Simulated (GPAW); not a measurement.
Entries from a set of simulations; values are calculated unless marked as measured.

VSi2P4 monolayer: work function by functional and basis. The cell holds 7 atoms: 4 P, 2 Si and 1 V. Cell: a = 3.484 Å, b = 3.484 Å, c = 23.328 Å, α = 90.0°, β = 90.0°, γ = 120.0°. Vacuum lies along c. The calculation used GPAW, PAW setups; slab in vacuum (and 2 further levels or steps) in GPAW 26.7.0, with mode pw, cutoff 400 eV, PBE, k mesh (9, 9), fermi-dirac smearing, smearing width 0.05 eV, nbands 200, dipole on, probe 4.8 Å, vac 7 Å, collinear spin, starting moments 0 0 0 1 0 0 0 μB in one of its runs. The work function, both faces is 5.43 eV. The dipole along the normal is 1.3e-4 e Å. It took 10 runs, 59 min in all on 1 thread of Arm Neoverse V2, shared host (the runs of this entry). With plane waves and PBE the work function is 5.43 eV on the upper face and 5.43 eV on the lower. Over the sound runs of the table the upper face's work function spans 5.194 (lcao) to 5.719 eV (vdW-DF2). One magnetic start was tried; another order may lie lower. The layer's cell and atoms come from the relaxation; spin-orbit coupling and temperature are left out.

```xyz
7
Lattice="3.4835 0.0000 0.0000 -1.7418 3.0168 0.0000 0.0000 0.0000 23.3275" Properties=species:S:1:pos:R:3
P     0.0000    0.0000    7.0000
Si    0.0000    2.0112    8.0310
P     0.0000    2.0112   10.2996
V     0.0000    0.0000   11.6638
P     0.0000    2.0112   13.0279
Si    0.0000    2.0112   15.2965
P     0.0000    0.0000   16.3275
```

[Logs are printed without paths, hosts, clocks, repeated set-up lines and the standing remarks that a program may print on its own settings, such as how far it seeks lower states.]

[Hosts, paths, dates, database ids (printed as entryN), source tags and the programs' standing remarks are cut or masked in the printed files.]
